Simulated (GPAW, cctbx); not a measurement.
# SnGe: deformation density and structure factors from DFT

Aim: compute the bonding part of the density of SnGe, find which reflections carry it, and see how it biases an ordinary refinement.

The start was made by putting kin elements into a known structure type; the compound need not exist, or be stable, in this form. All numbers below are calculated.

## Step 1: Find the equilibrium geometry

The density hangs on the geometry, so cell and atoms are relaxed first, with the symmetry held. The cutoff is set higher than for the density because stress converges slowly with plane waves.

Settings: GPAW 26.7.0, PBE, 570 eV, 6×6×6 k-points, Fermi–Dirac width 0.1 eV, BFGS to 0.03 eV/Å.

```text
cell
1.0
     3.390000000    0.000000000    0.000000000
     0.000000000    3.390000000    0.000000000
     0.000000000    0.000000000    3.390000000
Sn Ge
1 1
Direct
0.000000000 0.000000000 0.000000000
0.500000000 0.500000000 0.500000000
```

```console
$ OMP_NUM_THREADS=1 mpirun -n 4 gpaw python run.py > gpaw.log
```

```text
BFGS:    0       -7.898320        1.814926
BFGS:    1       -8.021283        1.338076
BFGS:    2       -8.189772        0.243664
BFGS:    3       -8.197021        0.039631
BFGS:    4       -8.197282        0.000981
cell  3.5961 3.5961 3.5961  90.00 90.00 90.00
volume 46.504 A^3, largest force 0.000 eV/A, largest stress 0.01 GPa
```

The cell moved far, while the k-mesh and basis were chosen for the start, so the final shape may be somewhat biased.

After 4 steps the volume has changed by +19.4 % and the energy by -0.299 eV; the largest stress left is 0.01 GPa. It took 7 s on 4 cores of AMD EPYC 9R45 (Zen 5) (shared host), peak memory 0.72 GiB.

Relaxed structure: Pm-3m (no. 221), a = 3.5961 Å, b = 3.5961 Å, c = 3.5961 Å, α = 90.00°, β = 90.00°, γ = 90.00°.

| atom | mult. | x | y | z |
| --- | --- | --- | --- | --- |
| Sn1 | 1 | 0 | 0 | 0 |
| Ge1 | 1 | 1/2 | 1/2 | 1/2 |

## Step 2: The all-electron density

X-rays see the whole electron density, so the PAW density is rebuilt with its core regions. Subtracting spherical free atoms from the same code cancels the cores and leaves the deformation density Δρ, the part due to bonding.

Settings: PBE, 450 eV, 7×7×7 k-points, Fermi–Dirac width 0.1 eV; primitive cell of 2 atoms.

```console
$ OMP_NUM_THREADS=1 mpirun -n 4 gpaw python run.py > gpaw.log
```

```text
|iter:   1|       0s |   -8.123787 | -0.09 |       |
|iter:   2|       0s |   -8.121752 | -2.52 | -1.57 |
|iter:   3|       0s |   -8.093899 | -2.55 | -1.60 |
...
|iter:   6|       0s |   -8.094043c| -5.94 | -3.35 |
|iter:   7|       0s |   -8.094046c| -6.61 | -3.89 |
|iter:   8|       0s |   -8.094046c| -7.55c| -4.96c|
```

```text
grid (36, 36, 36)  electrons 82.000  moved by bonding 0.186 e
deformation density beyond 0.5 A of the nuclei: max 0.020, min -0.030 e/A^3
atom        x       y       z   Voronoi charge  moment
Sn1    0.0000  0.0000  0.0000      0.064       0.00
Ge2    0.5000  0.5000  0.5000     -0.064       0.00
mean inner potential of superposed free atoms 18.756 V
total magnetic moment 0.000 muB
```

Deformation density in a plane through the shortest contact of the Sn atom at the origin, in 0.01 e/Å³ (clipped at ±99); x from -1.6 to 4.7 Å, y from 2.4 down to -2.4 Å:

```text
 -2  -2   0   1   0  -2  -2  -2  -1   1   1   0  -2  -1  -1  -2
 -2  -1   0   1   1   1   0  -1  -1   0   1   0   0  -2  -2  -2
  0   0   0   0   1   2   1   0   0   0   0   1   2   1   0   0
  0   0  -1  -1   0   1   1   1   0   0   0   1   2   2   1   0
  1   0  -2  -3  -2  -2   0   1   1   0  -1  -1  -1   0   1   1
  1   0  -2  -1   .  -1  -2   1   1   0  -2   .  -2  -1   1   1
  2   0  -2   .   .   0  -2   1   2   0  -2   .   .  -1   1   2
  1   0  -2  -1   .  -1  -2   1   1   0  -2   .  -2  -1   1   1
  1   0  -1  -2  -2  -3  -1   0   1   1   0  -1  -2  -1   0   1
  0   1   1   1   0  -1   0   0   1   1   2   1   0   0   0   0
  0   1   2   2   1   0   0   0   0   1   2   1   1   0   0   0
 -1  -1   0   1   1   1   0  -2  -3  -2  -1   0   1   0   0  -1
 -2  -2  -2  -1   1   1   0  -3  -1  -1  -2  -1   1   1   0  -2
```

Atoms in or within 0.15 Å of the plane: Sn (0.0, 0.0), Ge (3.1, 0.0) Å. Dots mark points within about 0.45 Å of a nucleus; large values next to them are atomic features.

Ge gains most (-0.06 e) and Sn loses most (+0.06 e), as electronegativity suggests. Such charges fall far short of formal ones, since overlapping free atoms already put density on their neighbours. Along the shortest contact from the Sn atom at the map's origin, Sn–Ge at 3.11 Å, Δρ is +0.02 e/Å³ at the midpoint and highest, +0.02, 1.65 Å from Sn (points within 0.5 Å of a nucleus left out): little piles up between the atoms. Point values carry grid noise of about 0.01 e/Å³. The run needed 8 iterations, 3.5 s.

## Step 3: From the density to structure factors

The Fourier components of Δρ, added to those of the free atoms, give the static X-ray structure factors; the Mott–Bethe relation turns them into the Fourier components V of the potential that fast electrons feel.

```text
static structure factors of the conventional cell: F in electrons, V (Mott-Bethe) in volts
   h  k  l      d  |F| table  |F| free   |F| DFT   change   |V| free  |V| DFT  change %
   0  1  0  3.5961    16.043    16.035    15.988   -0.048     2.504    2.565      2.4
   0  1  1  2.5428    66.184    66.186    66.105   -0.081    10.078   10.130      0.5
   1  1  1  2.0762    13.853    13.883    13.901    0.018     1.749    1.741     -0.4
   0  2  0  1.7981    58.806    58.714    58.636   -0.077     7.420    7.445      0.3
   0  2  1  1.6082    12.435    12.492    12.517    0.025     1.404    1.398     -0.4
   1  2  1  1.4681    53.617    53.515    53.552    0.037     6.051    6.043     -0.1
   0  2  2  1.2714    49.549    49.471    49.516    0.045     5.183    5.176     -0.1
   1  2  2  1.1987    10.750    10.799    10.800    0.001     1.020    1.020     -0.0
   0  3  0  1.1987    10.750    10.799    10.804    0.005     1.020    1.019     -0.1
   0  3  1  1.1372    46.226    46.176    46.192    0.015     4.566    4.564     -0.0
   1  3  1  1.0843    10.229    10.287    10.285   -0.002     0.894    0.894      0.0
   2  2  2  1.0381    43.453    43.425    43.437    0.012     4.097    4.096     -0.0
   0  3  2  0.9974     9.848     9.918     9.912   -0.005     0.792    0.793      0.1
   1  3  2  0.9611    41.105    41.091    41.098    0.008     3.724    3.724     -0.0
```

The largest X-ray change is -0.08 e on 011, 0.1 % of |F|. For electrons V goes as (Z − F)/g², so a change of F counts against Z − F, which is small at low angle and wherever the atoms' terms cancel: |V| of 010 moves by +2.4 % (2.50 to 2.56 V) against -0.3 % in |F|. The last three rows change by 0.01 e or less, against 0.08 e at the top: the effect is concentrated at low angle. The tabulated Hartree–Fock atoms differ from the free DFT atoms by up to 0.10 e, so the choice of reference atom matters too.

## Step 4: Convergence

Cutoff and k-mesh: one is changed at a time, to find what the result needs.

| run | ΔF 011 (e) | ΔF 020 (e) | ΔF 010 (e) | q(Ge) (e) | moved (e) | time |
| --- | --- | --- | --- | --- | --- | --- |
| 450 eV 7×7×7 | -0.081 | -0.077 | -0.048 | -0.064 | 0.186 | 3.5 s |
| 250 eV 7×7×7 | -0.081 | -0.069 | -0.048 | -0.063 | 0.228 | 2.7 s |
| 350 eV 7×7×7 | -0.082 | -0.077 | -0.048 | -0.064 | 0.193 | 2.9 s |
| 750 eV 7×7×7 | -0.081 | -0.077 | -0.047 | -0.064 | 0.185 | 4.3 s |
| 450 eV 2×2×2 | -0.099 | -0.067 | -0.006 | -0.004 | 0.199 | 3.2 s |
| 450 eV 4×4×4 | -0.092 | -0.059 | -0.046 | -0.069 | 0.197 | 3.4 s |

Within 0.01 e of the base on all three: 250 eV 7×7×7, 350 eV 7×7×7 and 750 eV 7×7×7. The largest error, 0.042 e, comes with 450 eV 2×2×2. The moved charge is off by up to 23 % among these runs. Times are from shared hosts.

## Step 5: Refining ordinary atoms against data with bonding

Routine crystallography fits spherical atoms. To see the bias, intensities are simulated from tabulated atoms plus the DFT change ΔF, so that bonding alone can misfit (1550 reflections of the full sphere, merged to the counts below, to 0.5 Å, 1.5 % proportional noise plus counting noise, assumed isotropic U as listed, Δρ smeared by the mean U) and refined with cctbx over different ranges.

```csv
range,data,R1,GooF,U Sn1 (true 0.0029),U Ge1 (true 0.0034),largest shift (Å),"Δρ max, min (e/Å³)"
all data,62,0.0020,0.91,0.0029,0.0034,0.0000,"0.11, -0.19"
"low resolution, d > 0.84",19,0.0018,0.74,0.0029,0.0034,0.0000,"0.05, -0.05"
"high order, d < 0.75",39,0.0022,1.01,0.0029,0.0034,0.0000,"0.10, -0.14"
"occupancies free, d > 0.7",28,0.0018,0.79,0.0029,0.0034,0.0000,"0.07, -0.08"
```

With all data GooF is 0.91, so at this noise the bonding hardly shows; the top residual peak, near noise level, lies 1.51 Å from Sn and 1.94 Å from Ge. No U is off by more than 3 s.u. at low resolution. Symmetry fixes every coordinate, so the shifts are zero by construction. With Sn1 held at 1 and the scale free, the other occupancies refine to Ge1 1.000(0.001), within three s.u. of full.

## Step 6: Answer

Bonding moves 0.19 e in the primitive cell of SnGe and changes the structure factors of the conventional cell in the table above by at most 0.08 e (011, 0.1 %), and among reflections above 2 % of the strongest by up to 0.3 % (010). The shortest bond, Sn–Ge, has Δρ = +0.02 e/Å³ at its midpoint. Within 0.01 e of the base on all three: 250 eV 7×7×7, 350 eV 7×7×7 and 750 eV 7×7×7. The largest error, 0.042 e, comes with 450 eV 2×2×2. The moved charge is off by up to 23 % among these runs. With all data GooF is 0.91, so at this noise the bonding hardly shows. Limits: static density, frozen cores, no spin–orbit coupling.

[Outputs are excerpts: Python notices, other lines and further rows are left out; steps that failed or that the build refused (PBEsol, TPSS) are not shown.]

[Logs are printed without paths, hosts, clocks, repeated set-up lines and the standing remarks that a program may print on its own settings, such as how far it seeks lower states.]
